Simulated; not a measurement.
**I(V) of Cr(100) / 1 layer MgO / Cr(100)**

Wanted: I(V), the biased transmission and the potential profile of Cr(100) / 1 layer MgO / Cr(100).

Program: an electronic-structure code. Level of theory: plane-wave DFT, PBE+D3(BJ), PAW files; relaxation of a short slab with its lowest layers held; PAW set soft_1, in the first sound run; inputs show where later runs differ. Results are calculated unless marked as measured.

### Step 1. Set-up

The cell holds 10 atoms: 8 Cr, 1 O and 1 Mg. Its edges and angles: a = 2.884 Å, b = 2.884 Å, c = 27.909 Å, α = 90.0°, β = 90.0°, γ = 90.0°. It derives from MgO and Cr. Vacuum lies along c.

### Step 2. Relaxation of a short slab

The distances at the junction aren't known in advance. A short slab of four layers a side finds them cheaply; its lowest layers are held. D3(BJ) dispersion is added in case the barrier binds weakly; it also acts between the metal's atoms, where it tends to overbind.

input.yaml

```yaml
crystal:
  lattice:
    - [2.8839, 0.0, 0.0]
    - [0.0, 2.8839, 0.0]
    - [0.0, 0.0, 27.909230662]
  atoms:
    - { symbol: Cr, position: [0.5, 0.5, 0.2149826368] }
    - { symbol: Cr, position: [0.0, 0.0, 0.266648339] }
    - { symbol: Cr, position: [0.5, 0.5, 0.3183140412] }
    - { symbol: Cr, position: [0.0, 0.0, 0.3699797434] }
    - { symbol: O, position: [0.0, 0.0, 0.4462543408] }
    - { symbol: Mg, position: [0.5, 0.5, 0.4462543408] }
    - { symbol: Cr, position: [0.0, 0.0, 0.5225289381] }
    - { symbol: Cr, position: [0.5, 0.5, 0.5741946403] }
    - { symbol: Cr, position: [0.0, 0.0, 0.6258603425] }
    - { symbol: Cr, position: [0.5, 0.5, 0.6775260447] }
kpoints:
  mp_grid: { grid: [9, 9, 1] }
hamiltonian:
  xc: pbe
  dispersion: d3bj
  pseudopotentials: { kind: paw, paw: { folder: soft_1 } }
scf:
  occupations: { method: fermi_dirac, width: 0.1 }
relax:
  f_tol: 0.03
  max_steps: 80
  constraints: [{ sites: [0, 1] }]
output:
  write_potential: true
  write_density: true
  volumetric_format: npy
```

The run is started by

```
> dft run input.yaml --threads 4 --pin off --max-ram 15360MiB --backend cpu --events-out ev --progress --plain --runs-dir out
```

Numbers of over 12 decimals in the logs are rounded to 6 here.

What it wrote:

```text
Warning: crystal.symmetry: narrowed to the stabiliser of the relax constraints — unitary ops 16 → 8; lowered at sites 0, 1, 8, 9 (the operations that carried what is held of a site onto what its image site leaves free; the constrained walk keeps no symmetry that its constraints do not admit)
Engine: dft, x86_64-unknown-linux-gnu
Pseudopotentials: kind: paw
Pseudopotential: Cr, paw, valence charge 14, recommended cutoff 420 eV (normal), soft_1/Cr.paw
Pseudopotential: O, paw, valence charge 6, recommended cutoff 420 eV (normal), soft_1/O.paw
Pseudopotential: Mg, paw, valence charge 10, recommended cutoff 420 eV (normal), soft_1/Mg.paw
Functional definition: PBE
  parameter kappa = 0.804
  parameter beta = 0.066725
  exchange = pbe_x(kappa = kappa, mu = beta*pi^2/3)
  correlation = pbe_c(beta = beta)
Crystal: 10 atoms, lattice volume = 232.118 Å³
Basis set: ecut = 420 eV, 4529 PW (Γ), exchange–correlation on 40×40×384 points (8 copies of the dense FFT grid, shifted against one another)
Bands: 77, of which v1, the nominal top of the filled ones, is band 64 counted from 1 (63 counted from 0)
Symmetry: 8 space group operations
k-points: 15 of 81
Non-local potential: Cr, projectors of the file, l = 0: 3, l = 1: 2, l = 2: 3, l = 3: 1
Non-local potential: O, projectors of the file, l = 0: 2, l = 1: 2, l = 2: 1
Non-local potential: Mg, projectors of the file, l = 0: 3, l = 1: 2, l = 2: 1
PAW form: soft (Blöchl's): semilocal exchange-correlation on the pseudo side does not see the compensation charge
PAW one-centre angular grid: Cr, 590 points (default); XC on 64 Gauss nodes
PAW one-centre angular grid: O, 110 points (default); XC on 64 Gauss nodes
PAW one-centre angular grid: Mg, 110 points (default); XC on 64 Gauss nodes
Initial density: superposition of atomic densities (neutral atoms: chi_scale 0, normalization atom)
Initial wavefunctions: pseudopotential atomic-orbital guess
Functional: x = pbe(κ = 0.804, μ = 0.219515), c = pbe(β = 0.066725)
SCF iter   1: F=—  HF=-29529.774778 eV  |F-HF|=—  |Δ(HF+E_count)|=         —  Δρ=1.82e-1  dr2=2.00e2  ethr=3.10e-3  ⟨swp⟩=7.7  Hψ=5437  notcnv=0
preconditioner: auto → LDOS  [metal: Δε(μ)=0.011 eV  Ē_g=4.628 eV  σ=0.100 eV  W_gap=0.03  n_scr=64 (ndim 8)  ℏωp=17.9 eV  f_vac=0.423  D(μ)=10.07/eV (n_scr^D=84)  β→1.0]
SCF iter   2: F=—  HF=-29547.465997 eV  |F-HF|=—  |Δ(HF+E_count)|=    1.77e1  Δρ=3.12e-1  dr2=4.83e2  ethr=3.10e-3  ⟨swp⟩=6.9  Hψ=3803  notcnv=0  defer=3  recentre
SCF iter   3: F=—  HF=-29513.774557 eV  |F-HF|=—  |Δ(HF+E_count)|=    3.37e1  Δρ=6.35e-2  dr2=1.93e1  ethr=3.10e-3  ⟨swp⟩=5.7  Hψ=3653  notcnv=0
SCF iter   4: F=—  HF=-29512.717484 eV  |F-HF|=—  |Δ(HF+E_count)|=    1.06e0  Δρ=2.26e-2  dr2=3.16e0  ethr=3.10e-3  ⟨swp⟩=2.7  Hψ=1829  notcnv=0
SCF iter   5: F=—  HF=-29512.641185 eV  |F-HF|=—  |Δ(HF+E_count)|=   7.63e-2  Δρ=1.73e-2  dr2=2.77e0  ethr=2.47e-3  ⟨swp⟩=2.1  Hψ=1435  notcnv=0
SCF iter   6: F=—  HF=-29512.644467 eV  |F-HF|=—  |Δ(HF+E_count)|=   3.28e-3  Δρ=1.18e-2  dr2=1.00e0  ethr=2.17e-3  ⟨swp⟩=2.7  Hψ=1456  notcnv=0  defer=1
SCF iter   7: F=—  HF=-29512.622556 eV  |F-HF|=—  |Δ(HF+E_count)|=   2.19e-2  Δρ=1.75e-3  dr2=1.71e-2  ethr=7.84e-4  ⟨swp⟩=2.0  Hψ=1809  notcnv=0
SCF iter   8: F=—  HF=-29512.622544 eV  |F-HF|=—  |Δ(HF+E_count)|=   1.25e-5  Δρ=1.11e-3  dr2=6.84e-3  ethr=1.34e-5  ⟨swp⟩=2.3  Hψ=1534  notcnv=0
SCF iter   9: F=—  HF=-29512.622743 eV  |F-HF|=—  |Δ(HF+E_count)|=   1.99e-4  Δρ=3.42e-4  dr2=8.02e-4  ethr=5.34e-6  ⟨swp⟩=2.0  Hψ=1347  notcnv=0
SCF iter  10: F=—  HF=-29512.622751 eV  |F-HF|=—  |Δ(HF+E_count)|=   7.88e-6  Δρ=1.29e-4  dr2=4.70e-5  ethr=6.27e-7  ⟨swp⟩=2.0  Hψ=1521  notcnv=0
SCF iter  11: F=—  HF=-29512.622759 eV  |F-HF|=—  |Δ(HF+E_count)|=   7.82e-6  Δρ=8.19e-5  dr2=2.59e-5  ethr=1.76e-8  ⟨swp⟩=14.1  Hψ=12105  notcnv=0
SCF iter  12: F=-29512.622758 eV  HF=-29512.622760 eV  |F-HF|=1.94e-6  |Δ(HF+E_count)|=   1.48e-6  Δρ=2.43e-5  dr2=3.03e-6  ethr=1.76e-8  ⟨swp⟩=12.9  Hψ=10731  notcnv=0
SCF 1 converged in 12 iterations: F = -29512.622758 eV  dr2 = 3.03e-6
  greatest PAW one-centre occupation: 1.000 electrons in one spin orbital (limit 2), on the Cr atom at site 1 (counted from 0), in its partial waves of l = 0
relax step   1: F+E_penalty+E_count = -29512.62275805 eV  Δ(F+E_penalty+E_count) = +0.000e0 eV  max|allowed force component| = 1.640e0 eV/Å  Δτ_max = 0.0000 Å  (12 SCF iters, dr2 threshold 2.25e-5 eV, accepted)
Initial density: handed on by an earlier stage of this run
Initial wavefunctions: those handed on with the density
SCF iter   1: F=—  HF=-29513.302299 eV  |F-HF|=—  |Δ(HF+E_count)|=         —  Δρ=4.63e-2  dr2=2.38e1  ethr=3.10e-3  ⟨swp⟩=5.5  Hψ=2896  notcnv=0
preconditioner: auto → LDOS  [metal: Δε(μ)=0.001 eV  Ē_g=4.037 eV  σ=0.100 eV  W_gap=0.00  n_scr=64 (ndim 8)  ℏωp=18.2 eV  f_vac=0.434  D(μ)=13.38/eV (n_scr^D=148)  β→1.0]
SCF iter   2: F=—  HF=-29513.088556 eV  |F-HF|=—  |Δ(HF+E_count)|=   2.14e-1  Δρ=2.63e-2  dr2=2.20e0  ethr=3.10e-3  ⟨swp⟩=1.9  Hψ=1508  notcnv=0
SCF iter   3: F=—  HF=-29513.034232 eV  |F-HF|=—  |Δ(HF+E_count)|=   5.43e-2  Δρ=1.80e-2  dr2=1.18e0  ethr=1.72e-3  ⟨swp⟩=3.9  Hψ=2137  notcnv=0
SCF iter   4: F=—  HF=-29512.997931 eV  |F-HF|=—  |Δ(HF+E_count)|=   3.63e-2  Δρ=3.07e-3  dr2=2.67e-2  ethr=9.19e-4  ⟨swp⟩=2.5  Hψ=1472  notcnv=0
SCF iter   5: F=—  HF=-29512.994845 eV  |F-HF|=—  |Δ(HF+E_count)|=   3.09e-3  Δρ=6.29e-4  dr2=4.84e-3  ethr=2.08e-5  ⟨swp⟩=2.0  Hψ=1562  notcnv=0
SCF iter   6: F=—  HF=-29512.994900 eV  |F-HF|=—  |Δ(HF+E_count)|=   5.49e-5  Δρ=2.07e-4  dr2=3.51e-4  ethr=3.78e-6  ⟨swp⟩=2.0  Hψ=1488  notcnv=0
SCF iter   7: F=—  HF=-29512.994967 eV  |F-HF|=—  |Δ(HF+E_count)|=   6.65e-5  Δρ=1.54e-4  dr2=7.90e-5  ethr=7.81e-8  ⟨swp⟩=12.4  Hψ=11475  notcnv=0
SCF iter   8: F=-29512.994960 eV  HF=-29512.994972 eV  |F-HF|=1.20e-5  |Δ(HF+E_count)|=   5.22e-6  Δρ=6.58e-5  dr2=1.75e-5  ethr=6.17e-8  ⟨swp⟩=13.7  Hψ=11528  notcnv=0
WARN: dispersion: an atom stands within reach of a switch of its C6 between two reference coordination numbers of its element: through that C6 alone, e_disp changes by 0.025 eV or more while the distances to its neighbours run over a stretch of 0.05 Å that contains this geometry (sites counted from 0 in the run's list of atoms or, in a supercell that it derives, in that cell's: here a list of 10) — site 0 (Cr): coordination number 6.682 (about 6.24 to 7.13 with every neighbour 0.05 Å farther or nearer), switch near 6.223 between the references 10.619 (weight 1.00) and 1.827 (weight 0.00), e_disp changing by some 0.05 eV. [rest of the remark cut]
SCF 2 converged in 8 iterations: F = -29512.994960 eV  dr2 = 1.75e-5
[...]
SCF iter   5: F=—  HF=-29513.290900 eV  |F-HF|=—  |Δ(HF+E_count)|=   7.61e-4  Δρ=8.52e-4  dr2=6.07e-3  ethr=1.22e-5  ⟨swp⟩=2.0  Hψ=1618  notcnv=0
SCF iter   6: F=—  HF=-29513.291050 eV  |F-HF|=—  |Δ(HF+E_count)|=   1.50e-4  Δρ=4.33e-4  dr2=1.05e-3  ethr=4.75e-6  ⟨swp⟩=1.7  Hψ=1370  notcnv=0
SCF iter   7: F=—  HF=-29513.291082 eV  |F-HF|=—  |Δ(HF+E_count)|=   3.24e-5  Δρ=2.25e-4  dr2=1.98e-4  ethr=8.20e-7  ⟨swp⟩=2.0  Hψ=1441  notcnv=0
SCF iter   8: F=-29513.291043 eV  HF=-29513.291077 eV  |F-HF|=3.45e-5  |Δ(HF+E_count)|=   4.75e-6  Δρ=7.94e-5  dr2=4.38e-5  ethr=7.65e-8  ⟨swp⟩=11.9  Hψ=10708  notcnv=0
WARN: dispersion: an atom stands within reach of a switch of its C6 between two reference coordination numbers of its element: through that C6 alone, e_disp changes by 0.025 eV or more while the distances to its neighbours run over a stretch of 0.05 Å that contains this geometry (sites counted from 0 in the run's list of atoms or, in a supercell that it derives, in that cell's: here a list of 10) — site 0 (Cr): coordination number 6.581 (about 6.14 to 7.02 with every neighbour 0.05 Å farther or nearer), switch near 6.223 between the references 10.619 (weight 1.00) and 1.827 (weight 0.00), e_disp changing by some 0.20 eV. [rest of the remark cut]
SCF 3 converged in 8 iterations: F = -29513.291043 eV  dr2 = 4.38e-5
  greatest PAW one-centre occupation: 1.000 electrons in one spin orbital (limit 2), on the Cr atom at site 2 (counted from 0), in its partial waves of l = 0
relax step   3: F+E_penalty+E_count = -29513.29104279 eV  Δ(F+E_penalty+E_count) = -2.961e-1 eV  max|allowed force component| = 3.836e-1 eV/Å  Δτ_max = 0.1947 Å  (8 SCF iters, dr2 threshold 9.79e-5 eV, accepted)
[...]
relax step   4: F+E_penalty+E_count = -29513.37912198 eV  Δ(F+E_penalty+E_count) = -8.808e-2 eV  max|allowed force component| = 6.237e-1 eV/Å  Δτ_max = 0.1942 Å  (10 SCF iters, dr2 threshold 1.38e-5 eV, accepted)
[...]
relax step   5: F+E_penalty+E_count = -29513.46402876 eV  Δ(F+E_penalty+E_count) = -8.491e-2 eV  max|allowed force component| = 9.926e-2 eV/Å  Δτ_max = 0.1943 Å  (9 SCF iters, dr2 threshold 3.65e-5 eV, accepted)
[...]
relax step   6: F+E_penalty+E_count = -29513.47434473 eV  Δ(F+E_penalty+E_count) = -1.032e-2 eV  max|allowed force component| = 9.549e-2 eV/Å  Δτ_max = 0.1231 Å  (12 SCF iters, accepted)
iter 1 solved again at ethr=4.12e-4 eV; its pass at ethr=3.10e-3 eV (dr2=5.27e-1 eV) is discarded
SCF iter   1: F=—  HF=-29513.483334 eV  |F-HF|=—  |Δ(HF+E_count)|=         —  Δρ=6.99e-3  dr2=5.31e-1  ethr=4.12e-4  ⟨swp⟩=1.1  Hψ=2919  notcnv=0
preconditioner: auto → LDOS  [metal: Δε(μ)=0.012 eV  Ē_g=4.252 eV  σ=0.100 eV  W_gap=0.03  n_scr=64 (ndim 8)  ℏωp=18.2 eV  f_vac=0.458  D(μ)=11.96/eV (n_scr^D=102)  β→1.0]
SCF iter   2: F=—  HF=-29513.478351 eV  |F-HF|=—  |Δ(HF+E_count)|=   4.98e-3  Δρ=5.26e-3  dr2=8.78e-2  ethr=4.12e-4  ⟨swp⟩=2.1  Hψ=1376  notcnv=0
SCF iter   3: F=—  HF=-29513.476382 eV  |F-HF|=—  |Δ(HF+E_count)|=   1.97e-3  Δρ=3.39e-3  dr2=4.15e-2  ethr=6.86e-5  ⟨swp⟩=2.0  Hψ=1580  notcnv=0
SCF iter   4: F=—  HF=-29513.475178 eV  |F-HF|=—  |Δ(HF+E_count)|=   1.20e-3  Δρ=5.86e-4  dr2=1.01e-3  ethr=3.25e-5  ⟨swp⟩=1.7  Hψ=1252  notcnv=0
SCF iter   5: F=—  HF=-29513.475086 eV  |F-HF|=—  |Δ(HF+E_count)|=   9.21e-5  Δρ=9.82e-5  dr2=3.93e-5  ethr=7.85e-7  ⟨swp⟩=2.0  Hψ=1611  notcnv=0
SCF iter   6: F=—  HF=-29513.475465 eV  |F-HF|=—  |Δ(HF+E_count)|=   3.80e-4  Δρ=3.86e-5  dr2=3.59e-6  ethr=3.07e-8  ⟨swp⟩=2.8  Hψ=1732  notcnv=0
SCF iter   7: F=—  HF=-29513.475468 eV  |F-HF|=—  |Δ(HF+E_count)|=   2.82e-6  Δρ=2.38e-5  dr2=2.13e-6  ethr=2.81e-9  ⟨swp⟩=2.9  Hψ=1849  notcnv=0
SCF iter   8: F=—  HF=-29513.475468 eV  |F-HF|=—  |Δ(HF+E_count)|=   1.47e-7  Δρ=1.15e-5  dr2=3.96e-7  ethr=1.67e-9  ⟨swp⟩=2.1  Hψ=1556  notcnv=0
SCF iter   9: F=—  HF=-29513.475468 eV  |F-HF|=—  |Δ(HF+E_count)|=   1.16e-7  Δρ=4.58e-6  dr2=1.25e-7  ethr=7.81e-11  ⟨swp⟩=11.4  Hψ=8872  notcnv=0
SCF iter  10: F=-29513.475468 eV  HF=-29513.475468 eV  |F-HF|=5.94e-9  |Δ(HF+E_count)|=   8.25e-8  Δρ=1.20e-6  dr2=1.11e-8  ethr=7.81e-11  ⟨swp⟩=10.2  Hψ=7537  notcnv=0
SCF 7 converged in 10 iterations: F = -29513.475468 eV  dr2 = 1.11e-8
relax step   7: F+E_penalty+E_count = -29513.47546831 eV  Δ(F+E_penalty+E_count) = -1.124e-3 eV  max|allowed force component| = 2.063e-2 eV/Å  Δτ_max = 0.0217 Å  (10 SCF iters, accepted)
NSCF: frozen V_eff on 15 k-points
the band table was solved once a step of the walk had ended and its energy, with any forces and stress, was formed, with the checks that follow a solve (5131 applications of the Hamiltonian). They found nothing against the state; the energy, forces and stress were not computed again (output.eigenvalues in the input reference)
WARN: The output density's exchange-correlation potential varies sharply where the density is thin. Do not read a vacuum level from v_tot or v_xc, or from such a field of the output density. On a cell that repeats whose density bears no net charge and no dipole along the vacuum's axis use v_es (v_loc + v_h of the components); under efield.dipole_correction with no amplitude use v_es + v_field, which holds any externa [...]
SCF converged after 10 iterations
Free energy (F): -29513.475468 eV
Harris-Foulkes:  -29513.475468 eV  (|F-HF|=5.94e-9)
Internal energy: -29513.075066 eV  (E = F + TS)
E sigma→0 (E₀):  -29513.275267 eV
Entropy (-TS):   -0.400402 eV (-40.040 meV/atom)
Fermi energy:    6.659410 eV
--- Per-component energies (eV) ---
  E_band       = -2930.502776
  E_kinetic    = 2668.992301
  E_local      = -220894.460428  (includes V_loc(G=0)·N_el)
  E_nonlocal   = 591.290956
  E_hartree    = 109131.838417
  E_xc         = -1025.384835
  E_vxc        = -1305.789503  (∫ρ·V_xc dr)
  E_paw        = -10217.929166  (= ΣΔE_a)
  E_vpaw       = -2254.184349  (= ΣTr[D̂ρ^β])
  E_aug_tail   = 0.006560  (compensation charges beyond the density's cutoff)
  E_ewald      = 90236.230106
  E_disp       = -3.658979  (pairwise vdW)
  E_smearing   = -0.400402  (= −TS)
  E_closure    = -0.000000  (closes the sum)
  Σ components = -29513.475468   (vs F -29513.475468, Δ=0.00e0)
--- Forces (eV/Å), atoms counted from 1 ---
  atom   1  Cr     0.00000000     0.00000000     1.84754283
  atom   2  Cr     0.00000000     0.00000000    -1.87146406
  atom   3  Cr    -0.00000000     0.00000000     0.00423401
  atom   4  Cr     0.00000000     0.00000000     0.02062538
  atom   5  O      0.00000000     0.00000000     0.01953605
  atom   6  Mg    -0.00000000     0.00000000    -0.01600088
  atom   7  Cr    -0.00000000     0.00000000     0.01142359
  atom   8  Cr     0.00000000     0.00000000    -0.01385541
  atom   9  Cr    -0.00000000     0.00000000    -0.00535225
  atom  10  Cr     0.00000000     0.00000000     0.00329648
  max |Σ_I F_I| component: 1.42e-5 eV/Å
--- Band table (eV; the first three rows and the last of 15) ---
  k-point 0: bands = [... 60 lower, 6.3683, 6.3683, 6.4838, 6.5044, 6.5044, 6.5492, 6.8658, 7.0047, ... 9 higher]
  k-point 1: bands = [... 60 lower, 6.3785, 6.4441, 6.4765, 6.5177, 6.6448, 6.7193, 6.7695, 6.9591, ... 9 higher]
  k-point 2: bands = [... 60 lower, 6.1728, 6.3980, 6.4308, 6.4527, 6.5779, 6.6917, 7.1303, 7.3033, ... 9 higher]
  k-point 14: bands = [... 60 lower, 6.8396, 6.9671, 7.3445, 7.5577, 7.5617, 7.7012, 7.7817, 7.8843, ... 9 higher]
--- Relaxed structure (7 steps of the walk, 7 accepted, 0 SCFs on fresh bases) ---
  F+E_penalty+E_count = -29513.47546831 eV   max|allowed force component| = 2.063e-2 eV/Å
  atoms:
    - { symbol: Cr, position: [0.5, 0.5, 0.21498263681] }
    - { symbol: Cr, position: [0.0, 0.0, 0.26664833901] }
    - { symbol: Cr, position: [0.5, 0.5, 0.319405] }
    - { symbol: Cr, position: [0, 0.0, 0.363170] }
    - { symbol: O, position: [0, 0.0, 0.435135] }
    - { symbol: Mg, position: [0.5, 0.5, 0.435576] }
    - { symbol: Cr, position: [0, 0.0, 0.507534] }
    - { symbol: Cr, position: [0.5, 0.5, 0.548819] }
    - { symbol: Cr, position: [0, 0.0, 0.606085] }
    - { symbol: Cr, position: [0.5, 0.5, 0.646704] }
```

It took 78 s on 4 threads of Intel Xeon Platinum 8259CL at 2.50GHz (Skylake/Cascade Lake), shared host; peak memory 0.85 GiB; 4.8 min of CPU time.

This run has no spin polarisation, although Cr can carry a moment.

Relaxation path:

```tsv
step	energy less that of the first step (eV)	largest force component (eV/Å)
1	0.0000	1.6397
2	-0.3722	1.2518
3	-0.6683	0.3836
4	-0.7564	0.6237
5	-0.8413	0.0993
6	-0.8516	0.0955
7	-0.8527	0.0206
```

The atoms that moved most (Å):

```tsv
atom	dx	dy	dz	length
Cr10	0.000	0.000	-0.860	0.860
Cr8	0.000	0.000	-0.708	0.708
Cr9	0.000	0.000	-0.552	0.552
Cr7	0.000	0.000	-0.418	0.418
O5	0.000	0.000	-0.310	0.310
Mg6	0.000	0.000	-0.298	0.298
Cr4	0.000	0.000	-0.190	0.190
Cr3	0.000	0.000	0.030	0.030
```

Numbers from this step:

| Quantity | Value |
| --- | --- |
| free energy | -29513.4755 eV |
| energy at zero smearing | -29513.2753 eV |
| Fermi energy | 6.659 eV |

One spacing between layers goes from 1.44 Å at the start to 1.13 Å. The largest force component on a free atom ends at 0.021 eV/Å, under the tolerance of 0.03, after 7 steps.

[end of part 1 of 2]

[Logs are printed without paths, hosts, clocks, repeated set-up lines and the standing remarks that a program may print on its own settings, such as how far it seeks lower states.]

[Hosts, paths, dates, database ids (printed as entryN), source tags and the programs' standing remarks are cut or masked in the printed files.]
